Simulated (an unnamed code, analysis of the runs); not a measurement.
# Twisting the rings, from 4,4'-biphenylene with direct metal-carbon ends, rings twisted by 0 degrees, between Ag (111) faces with adatoms

Does the conductance go as the squared cosine of the twist?

Calculated with the unnamed code; DFT PBE, plane waves, PAW; transmission of a junction between electrodes.

Most raw output is cut from this account.

## (1) The starting structure

The cell holds 67 atoms: 47 Ag, 12 C and 8 H. Cell: a = 8.803 Å, b = 8.803 Å, c = 25.418 Å, α = 90.0°, β = 90.0°, γ = 60.0°. Electrodes: Ag (111) 3x3 face with an adatom; the apex atoms were set 11.377 Å apart; the free molecule is c1ccc(-c2ccccc2)cc1. Regions: lower lead, 28 atoms (28 Ag); bridge, 20 atoms (12 C and 8 H); upper lead, 19 atoms (19 Ag). The structure is stacked along c, and the current runs across the ab planes.

## (2) Transmission between the leads, twist 0 degree

The cell is now read as a scatterer between two semi-infinite leads, named by two sites one period apart. The scattering states in its self-consistent potential are matched to the leads' states at each energy. A mesh across the current samples the surface zone of the faces.

input.yaml reads:

```yaml
crystal:
  lattice:
    - [8.8034794258, 0.0, 0.0]
    - [4.4017397129, 7.6240368244, 0.0]
    - [0.0, 0.0, 25.4178183645]
  atoms:
    - { symbol: Ag, position: [0.833333333, 0.833333333, 0.0] }
    - { symbol: Ag, position: [0.833333333, 0.166666667, 0.0] }
    - { symbol: Ag, position: [0.833333333, 0.5, 0.0] }
    - { symbol: Ag, position: [0.166666667, 0.833333333, 0.0] }
    - { symbol: Ag, position: [0.166666667, 0.166666667, 0.0] }
    - { symbol: Ag, position: [0.166666667, 0.5, 0.0] }
    - { symbol: Ag, position: [0.5, 0.833333333, 0.0] }
    - { symbol: Ag, position: [0.5, 0.166666667, 0.0] }
[... 55 atom lines left out ...]
    - { symbol: Ag, position: [0.722222222, 0.055555556, 0.905735277] }
    - { symbol: Ag, position: [0.055555556, 0.388888889, 0.905735277] }
    - { symbol: Ag, position: [0.055555556, 0.722222222, 0.905735277] }
    - { symbol: Ag, position: [0.055555556, 0.055555556, 0.905735277] }
kpoints:
  mp_grid: { grid: [4, 4, 1] }
scf:
  occupations: { method: fermi_dirac, width: 0.1 }
hamiltonian:
  xc: pbe
output:
  transmission: { leads: [[58, 8]], e_range: [-1.0, 1.0], de: 0.05, kmesh: [4, 4] }
  dos: { projected: true, e_range: [-5, 4] }
  write_potential: true
  write_density: true
  volumetric_format: npy
```

The run is started by

```bash
> dft run input.yaml --threads 16 --pin off --max-ram 61440MiB --backend cuda --events-out ev --progress --plain --runs-dir out --max-vram 78GiB
```

Elapsed: 59 s, on 1 × NVIDIA GB200 with 16 threads of Arm Neoverse V2, shared host; peak memory 18 GiB; 9.3 min of CPU time.

Numbers from this step:

- energy at zero smearing: -359884.4536 eV
- transmission at the energy nearest the Fermi level, one spin: 0.006931
- step of the lead's Hamiltonian: 75.1 meV
- channels of the bulk lead, one spin, mean over the mesh: 7.438

Table of transmission, one spin by energy, zero at the Fermi level:

| energy (eV) | transmission, one spin |
| --- | --- |
| -1.000 | 0.00528 |
| -0.950 | 0.00698 |
| -0.900 | 0.00962 |
| -0.850 | 0.0134 |
| -0.800 | 0.0188 |
| -0.750 | 0.0265 |
| -0.700 | 0.0395 |
| -0.600 | 0.214 |
| -0.550 | 0.925 |
| -0.500 | 0.165 |
| -0.450 | 0.0605 |
| -0.400 | 0.0343 |
| -0.350 | 0.0233 |
| -0.300 | 0.0179 |
| -0.250 | 0.0143 |
| -0.200 | 0.0117 |
| -0.150 | 0.00988 |
| -0.100 | 0.00852 |
| -0.050 | 0.00746 |
| 0.000 | 0.00693 |
| 0.050 | 0.00615 |
| 0.100 | 0.0118 |
| 0.150 | 0.00662 |
| 0.200 | 0.00449 |
| 0.250 | 0.00407 |
| 0.300 | 0.00340 |
| 0.350 | 0.00451 |
| 0.400 | 0.0164 |
| 0.450 | 0.144 |
| 0.500 | 0.00253 |
| 0.550 | 0.00207 |
| 0.600 | 0.002 |
| 0.700 | 0.00193 |
| 0.750 | 0.00192 |
| 0.800 | 0.00194 |
| 0.850 | 0.00196 |
| 0.900 | 0.00202 |
| 0.950 | 0.00212 |
| 1.000 | 0.00230 |

Open channels of the lead, one spin against energy, zero at the Fermi level:

| energy (eV) | open channels of the lead, one spin |
| --- | --- |
| -1.000 | 5.69 |
| -0.900 | 5.69 |
| -0.800 | 5.69 |
| -0.700 | 5.69 |
| -0.600 | 5.69 |
| -0.500 | 6.06 |
| -0.450 | 6.81 |
| -0.350 | 6.81 |
| -0.250 | 7.56 |
| -0.150 | 7.69 |
| -0.050 | 7.69 |
| 0.000 | 7.44 |
| 0.050 | 7.56 |
| 0.150 | 7.69 |
| 0.250 | 7.69 |
| 0.350 | 7.31 |
| 0.450 | 7.31 |
| 0.500 | 7.31 |
| 0.600 | 7.31 |
| 0.700 | 7.31 |
| 0.800 | 7.31 |
| 0.900 | 7.31 |
| 1.000 | 7.31 |

The planar mean of the electrostatic potential energy, less the Fermi level oscillates, so the rows of the table below give means over windows of 1 Å about each position, cut where the curve ends. Its maxima inside the range that stand out by 2 % of the span (Å: eV): 1.1: 1.07, 3.7: 0.992, 8.2: 4.58, 10.6: 4.17, 12.7: 4.40, 14.8: 4.17, 17.1: 4.60, 21.7: 0.992, 24.3: 1.07. Its minima: 2.4: -12.1, 4.7: -11.6, 9.6: 2.04, 11.6: 2.05, 14.0: 2.06, 15.8: 2.04, 20.6: -11.9, 23.2: -11.7.

Table of planar mean of the electrostatic potential energy, less the Fermi level by z; means over each step:

| z (Å) | planar mean of the electrostatic potential energy, less the Fermi level (eV) |
| --- | --- |
| 0 | -10.1 |
| 1 | -1.40 |
| 2 | -7.90 |
| 3 | -5.56 |
| 4 | -3.22 |
| 5 | -9.47 |
| 6 | 1.28 |
| 7 | 2.89 |
| 8 | 4.22 |
| 9 | 3.19 |
| 10 | 2.78 |
| 11 | 2.98 |
| 12 | 2.94 |
| 13 | 3.76 |
| 14 | 2.36 |
| 15 | 3.45 |
| 16 | 2.41 |
| 17 | 4.28 |
| 18 | 3.35 |
| 19 | 2.62 |
| 20 | -4.97 |
| 21 | -7.92 |
| 22 | -1.57 |
| 23 | -10.0 |
| 24 | -1.72 |
| 25 | -6.38 |

The transmission at the computed energy nearest the Fermi level is 0.00693. The value hangs on where a semilocal functional puts the molecule's levels, which is known only roughly. The lead's Hamiltonian steps by 75.1 meV, which the program calls too much for a lead.

## (3) Conductance and thermopower from T(E)

This step: Landauer integrals over the computed T(E), interpolated linearly between its energies (analysis of the runs above).

Conductance and thermopower are moments of T(E) over the thermal window; sliding the window along E stands for a gate that leaves T(E) rigid.

Numbers from this step:

```
conductance at 300 K, interpolated from T(E) : 0.007218 G₀
thermopower at 300 K                         : 1.643 μV/K
Lorenz number over L0                        : 1.142
```

T(E) held rigid; rough near sharp steps of T(E). Conductance at 300 K against shift of the leads' level:

| shift of the leads' level (eV) | conductance at 300 K (G₀) |
| --- | --- |
| -0.650 | 0.137 |
| -0.600 | 0.330 |
| -0.550 | 0.485 |
| -0.450 | 0.121 |
| -0.400 | 0.0505 |
| -0.350 | 0.0280 |
| -0.300 | 0.0194 |
| -0.200 | 0.0121 |
| -0.150 | 0.0101 |
| -0.100 | 0.00871 |
| -0.050 | 0.00771 |
| 0.050 | 0.00771 |
| 0.100 | 0.00858 |
| 0.150 | 0.00714 |
| 0.200 | 0.00524 |
| 0.300 | 0.00564 |
| 0.350 | 0.0139 |
| 0.400 | 0.0413 |
| 0.450 | 0.0655 |
| 0.550 | 0.00935 |
| 0.600 | 0.00315 |
| 0.650 | 0.00213 |

T(E) held rigid; rough near sharp steps of T(E). The thermopower at 300 K by shift of the leads' level:

| shift of the leads' level (eV) | thermopower at 300 K (μV/K) |
| --- | --- |
| -0.650 | -136 |
| -0.600 | -84.9 |
| -0.550 | 3.44 |
| -0.450 | 146 |
| -0.400 | 130 |
| -0.350 | 84.5 |
| -0.300 | 52.1 |
| -0.200 | 29.1 |
| -0.150 | 24.6 |
| -0.100 | 20.4 |
| -0.050 | 14.2 |
| 0.050 | -15.1 |
| 0.100 | 4.26 |
| 0.150 | 36.8 |
| 0.200 | 34.1 |
| 0.300 | -117 |
| 0.350 | -171 |
| 0.400 | -102 |
| 0.450 | 7.11 |
| 0.550 | 224 |
| 0.600 | 165 |
| 0.650 | 50.5 |

The two levels move by half the bias each and T(E) is held rigid. Current from the zero-bias T(E) against bias:

| bias (V) | current from the zero-bias T(E) (μA) |
| --- | --- |
| 0.000 | 0 |
| 0.100 | 0.0572 |
| 0.200 | 0.121 |
| 0.300 | 0.188 |
| 0.400 | 0.255 |
| 0.500 | 0.326 |
| 0.600 | 0.410 |
| 0.700 | 0.533 |
| 0.800 | 0.777 |
| 0.900 | 1.30 |
| 1.000 | 2.30 |
| 1.100 | 3.99 |
| 1.200 | 5.68 |
| 1.300 | 6.55 |
| 1.400 | 6.91 |

By hand, Mott's formula: S = −(π²k²T/3e) d ln T/dE, and π²k²T/3e = 7.33 μV/K × eV at 300 K. The computed T is 0.00746 at -0.050 eV and 0.00615 at +0.050 eV, so d ln T/dE ≈ -1.94 per eV and S ≈ 14.2 μV/K, against 1.64 from the integrals.

The thermopower is 1.64 μV/K. The Lorenz ratio is 1.14, where the Wiedemann-Franz law gives 1. These values rest on a semilocal level alignment and on the mesh across the current. Moving the level by up to 0.1 eV either way gives -15 to 20 μV/K.

## (4) Transmission between the leads, twist 20 degree

This step: DFT PBE, plane waves, PAW; transmission of a junction between electrodes (unnamed code).

One ring is turned to 20°, with its anchor, and the junction is built anew at the same bond lengths.

Edit input.yaml of step 2 so:

```diff
@@ -34,22 +34,22 @@
     - { symbol: Ag, position: [0.5, 0.5, 0.27619564] }
-    - { symbol: C, position: [0.500000775, 0.499999855, 0.360099379] }
-    - { symbol: C, position: [0.657820842, 0.428354976, 0.387559102] }
-    - { symbol: C, position: [0.657688667, 0.428482441, 0.442545408] }
-    - { symbol: C, position: [0.500001476, 0.499999072, 0.471036746] }
-    - { symbol: C, position: [0.342313668, 0.571517485, 0.442545526] }
-    - { symbol: C, position: [0.342181099, 0.571645578, 0.387559225] }
-    - { symbol: C, position: [0.500001439, 0.499998127, 0.52896311] }
[... 30 atom lines left out ...]
+    - { symbol: H, position: [0.758977399, 0.466433254, 0.633728304] }
+    - { symbol: H, position: [0.241025512, 0.53356399, 0.633727829] }
+    - { symbol: H, position: [0.240341334, 0.53268328, 0.536758814] }
     - { symbol: Ag, position: [0.5, 0.5, 0.72380436] }
```

It took 61 s on 1 × NVIDIA GB200 with 16 threads; peak memory 18 GiB.

Transmission, one spin against energy, zero at the Fermi level:

| energy (eV) | transmission, one spin |
| --- | --- |
| -1.000 | 0.00495 |
| -0.950 | 0.00597 |
| -0.900 | 0.00761 |
| -0.850 | 0.0104 |
| -0.800 | 0.0153 |
| -0.750 | 0.0247 |
| -0.700 | 0.0473 |
| -0.600 | 0.850 |
| -0.550 | 0.244 |
| -0.500 | 0.0634 |
| -0.450 | 0.0308 |
| -0.400 | 0.0192 |
| -0.350 | 0.0135 |
| -0.300 | 0.0106 |
| -0.250 | 0.00853 |
| -0.200 | 0.00710 |
| -0.150 | 0.00604 |
| -0.100 | 0.00525 |
| -0.050 | 0.00464 |
| 0.000 | 0.00423 |
| 0.050 | 0.00388 |
| 0.100 | 0.00638 |
| 0.150 | 0.00386 |
| 0.200 | 0.00291 |
| 0.250 | 0.00266 |
| 0.300 | 0.00227 |
| 0.350 | 0.00292 |
| 0.400 | 0.00995 |
| 0.450 | 0.0913 |
| 0.500 | 0.00174 |
| 0.550 | 0.00146 |
| 0.600 | 0.00143 |
| 0.700 | 0.00139 |
| 0.750 | 0.00139 |
| 0.800 | 0.00140 |
| 0.850 | 0.00143 |
| 0.900 | 0.00148 |
| 0.950 | 0.00155 |
| 1.000 | 0.00167 |

The transmission at the computed energy nearest the Fermi level is 0.00423. The lead's Hamiltonian steps by 75.4 meV, which the program calls too much for a lead.

## (5) Conductance and thermopower from T(E)

This step: Landauer integrals over the computed T(E), interpolated linearly between its energies (analysis of the runs above).

The thermopower is 4.15 μV/K. The Lorenz ratio is 1.12, where the Wiedemann-Franz law gives 1. These values rest on a semilocal level alignment and on the mesh across the current. Moving the level by up to 0.1 eV either way gives -9.5 to 20 μV/K.

## (6) Transmission, twist 40 degree

This step: DFT PBE, plane waves, PAW; transmission of a junction between electrodes (unnamed code).

One ring is turned to 40°, with its anchor, and the junction is built anew at the same bond lengths.

Edit input.yaml of step 4 so:

```diff
@@ -34,22 +34,22 @@
     - { symbol: Ag, position: [0.5, 0.5, 0.27619564] }
-    - { symbol: C, position: [0.500001085, 0.499999823, 0.360099379] }
-    - { symbol: C, position: [0.657821254, 0.428354933, 0.387559048] }
-    - { symbol: C, position: [0.657689282, 0.428482377, 0.442545354] }
-    - { symbol: C, position: [0.500002196, 0.499998996, 0.471036746] }
-    - { symbol: C, position: [0.342314284, 0.571517421, 0.44254558] }
-    - { symbol: C, position: [0.342181511, 0.571645535, 0.387559279] }
-    - { symbol: C, position: [0.500002374, 0.499998029, 0.52896311] }
[... 30 atom lines left out ...]
+    - { symbol: H, position: [0.705476874, 0.564107278, 0.633728345] }
+    - { symbol: H, position: [0.294526898, 0.435890359, 0.633727788] }
+    - { symbol: H, position: [0.294367183, 0.434618446, 0.536758773] }
     - { symbol: Ag, position: [0.5, 0.5, 0.72380436] }
```

The job ended after 64 s (1 × NVIDIA GB200 with 16 threads; peak memory 18 GiB).

The transmission at the computed energy nearest the Fermi level is 0.00130. The lead's Hamiltonian steps by 75.6 meV, which the program calls too much for a lead.

## (7) Landauer integrals

This step: Landauer integrals over the computed T(E), interpolated linearly between its energies (analysis of the runs above).

T(E) held rigid; rough near sharp steps of T(E). Conductance at 300 K against shift of the leads' level:

| shift of the leads' level (eV) | conductance at 300 K (G₀) |
| --- | --- |
| -0.650 | 0.316 |
| -0.600 | 0.122 |
| -0.550 | 0.0423 |
| -0.500 | 0.0176 |
| -0.450 | 0.00943 |
| -0.400 | 0.00602 |
| -0.350 | 0.00425 |
| -0.300 | 0.00324 |
| -0.250 | 0.00260 |
| -0.200 | 0.00215 |
| -0.150 | 0.00182 |
| -0.100 | 0.00159 |
| -0.050 | 0.00142 |
| 0.000 | 0.00130 |
| 0.050 | 0.00123 |
| 0.100 | 0.00117 |
| 0.150 | 0.00107 |
| 0.200 | 9.7e-4 |
| 0.300 | 0.00106 |
| 0.350 | 0.00201 |
| 0.400 | 0.00533 |
| 0.450 | 0.00838 |
| 0.500 | 0.00473 |
| 0.550 | 0.00152 |

The thermopower is 10.8 μV/K. The Lorenz ratio is 1.03, where the Wiedemann-Franz law gives 1. These values rest on a semilocal level alignment and on the mesh across the current. Moving the level by up to 0.1 eV either way gives 7.6 to 19 μV/K.

## (8) The open system, twist 60 degree

This step: DFT PBE, plane waves, PAW; transmission of a junction between electrodes (unnamed code).

One ring is turned to 60°, with its anchor, and the junction is built anew at the same bond lengths.

Edit input.yaml of step 6 so:

```diff
@@ -4,3 +4,3 @@
     - [4.4017397129, 7.6240368244, 0.0]
-    - [0.0, 0.0, 25.4178183645]
+    - [0.0, 0.0, 25.4178183644]
   atoms:
@@ -34,22 +34,22 @@
     - { symbol: Ag, position: [0.5, 0.5, 0.27619564] }
-    - { symbol: C, position: [0.500001328, 0.499999909, 0.360099379] }
-    - { symbol: C, position: [0.657821576, 0.428355046, 0.387559004] }
-    - { symbol: C, position: [0.657689764, 0.428482547, 0.442545311] }
-    - { symbol: C, position: [0.500002761, 0.499999196, 0.471036746] }
-    - { symbol: C, position: [0.342314766, 0.571517591, 0.442545623] }
-    - { symbol: C, position: [0.342181833, 0.571645649, 0.387559322] }
-    - { symbol: C, position: [0.500003106, 0.499998288, 0.52896311] }
[... 30 atom lines left out ...]
+    - { symbol: H, position: [0.627192845, 0.654049073, 0.633728362] }
+    - { symbol: H, position: [0.372811411, 0.345949352, 0.633727772] }
+    - { symbol: H, position: [0.373195466, 0.344439706, 0.536758757] }
     - { symbol: Ag, position: [0.5, 0.5, 0.72380436] }
```

Elapsed: 75 s, on 1 × NVIDIA GB200 with 16 threads; peak memory 18 GiB; 12 min of CPU time.

Transmission, one spin against energy, zero at the Fermi level:

energy (eV), log10 transmission, one spin and a bar from the least value:
```
   -1.000       -1.4 ###################
   -0.950       -1.1 #####################
   -0.850        0.0 ##############################
   -0.800       -0.8 ########################
   -0.700       -1.4 ###################
   -0.650       -1.5 #################
   -0.600       -1.6 ################
   -0.500       -1.9 ##############
   -0.450       -2.0 #############
   -0.400       -2.1 ############
   -0.300       -2.4 ##########
   -0.250       -2.5 #########
   -0.150       -2.8 #######
   -0.100       -2.9 ######
   -0.050       -3.0 ######
    0.000       -3.0 #####
    0.050       -3.1 ####
    0.100       -3.1 ####
    0.150       -3.3 ###
    0.250       -3.4 ##
    0.300       -3.4 #
    0.400       -3.3 ##
    0.450       -3.1 #####
    0.500       -3.6 
    0.600       -3.6 
    0.650       -3.6 
    0.700       -3.6 
    0.800       -3.6 
    0.850       -3.6 
    0.950       -3.6 
    1.000       -3.5 #
```

The transmission at the computed energy nearest the Fermi level is 9.2e-4. The lead's Hamiltonian steps by 75.8 meV, which the program calls too much for a lead.

## (9) Landauer integrals

This step: Landauer integrals over the computed T(E), interpolated linearly between its energies (analysis of the runs above).

T(E) held rigid; rough near sharp steps of T(E). Table of conductance at 300 K by shift of the leads' level:

| shift of the leads' level (eV) | conductance at 300 K (G₀) |
| --- | --- |
| -0.650 | 0.0347 |
| -0.600 | 0.0247 |
| -0.550 | 0.0184 |
| -0.450 | 0.0104 |
| -0.400 | 0.00776 |
| -0.350 | 0.00575 |
| -0.300 | 0.00428 |
| -0.200 | 0.00242 |
| -0.150 | 0.00186 |
| -0.100 | 0.00145 |
| -0.050 | 0.00116 |
| 0.050 | 8.2e-4 |
| 0.100 | 7.2e-4 |
| 0.150 | 5.9e-4 |
| 0.200 | 4.8e-4 |
| 0.300 | 3.9e-4 |
| 0.350 | 4.1e-4 |
| 0.400 | 5.2e-4 |
| 0.450 | 5.7e-4 |
| 0.550 | 2.8e-4 |
| 0.600 | 2.5e-4 |
| 0.650 | 2.4e-4 |

The thermopower is 26.4 μV/K. The Lorenz ratio is 1.07, where the Wiedemann-Franz law gives 1. These values rest on a semilocal level alignment and on the mesh across the current. Moving the level by up to 0.1 eV either way gives 20 to 35 μV/K.

## (10) Transmission, twist 75 degree

This step: DFT PBE, plane waves, PAW; transmission of a junction between electrodes (unnamed code).

One ring is turned to 75°, with its anchor, and the junction is built anew at the same bond lengths.

Edit input.yaml of step 8 so:

```diff
@@ -34,22 +34,22 @@
     - { symbol: Ag, position: [0.5, 0.5, 0.27619564] }
-    - { symbol: C, position: [0.500001475, 0.500000102, 0.360099379] }
-    - { symbol: C, position: [0.657821771, 0.428355303, 0.387558977] }
-    - { symbol: C, position: [0.657690054, 0.428482931, 0.442545283] }
-    - { symbol: C, position: [0.500003101, 0.499999645, 0.471036746] }
-    - { symbol: C, position: [0.342315056, 0.571517975, 0.442545651] }
-    - { symbol: C, position: [0.342182028, 0.571645906, 0.38755935] }
-    - { symbol: C, position: [0.500003548, 0.499998871, 0.52896311] }
[... 30 atom lines left out ...]
+    - { symbol: H, position: [0.557813844, 0.709831928, 0.633728357] }
+    - { symbol: H, position: [0.442190491, 0.29016729, 0.633727777] }
+    - { symbol: H, position: [0.44295545, 0.288598117, 0.536758762] }
     - { symbol: Ag, position: [0.5, 0.5, 0.72380436] }
```

It took 71 s on 1 × NVIDIA GB200 with 16 threads; peak memory 18 GiB; 11 min of CPU time.

The transmission at the computed energy nearest the Fermi level is 0.00126. The lead's Hamiltonian steps by 75.8 meV, which the program calls too much for a lead.

## (11) Conductance and thermopower from T(E)

This step: Landauer integrals over the computed T(E), interpolated linearly between its energies (analysis of the runs above).

T(E) held rigid; rough near sharp steps of T(E). Conductance at 300 K against shift of the leads' level:

shift of the leads' level (eV), conductance at 300 K (G₀) and a bar:
```
   -0.650     0.0373 ##############################
   -0.600     0.0314 #########################
   -0.550     0.0254 ####################
   -0.450     0.0155 ############
   -0.400     0.0118 #########
   -0.350     0.0089 #######
   -0.300     0.0066 #####
   -0.200     0.0037 ###
   -0.150     0.0028 ##
   -0.100     0.0022 ##
   -0.050     0.0017 #
    0.050     0.0012 #
    0.100     0.0011 #
    0.150     0.0009 #
    0.200     0.0006 
    0.300     0.0005 
    0.350     0.0009 #
    0.400     0.0022 ##
    0.450     0.0033 ###
    0.550     0.0005 
    0.600     0.0002 
    0.650     0.0001
```

The thermopower is 26.6 μV/K. The Lorenz ratio is 1.13, where the Wiedemann-Franz law gives 1. These values rest on a semilocal level alignment and on the mesh across the current. Moving the level by up to 0.1 eV either way gives 12 to 38 μV/K.

[end of part 1 of 2]

[Logs are printed without paths, hosts, clocks, repeated set-up lines and the standing remarks that a program may print on its own settings, such as how far it seeks lower states.]

[Hosts, paths, dates, database ids (printed as entryN), source tags and the programs' standing remarks are cut or masked in the printed files.]
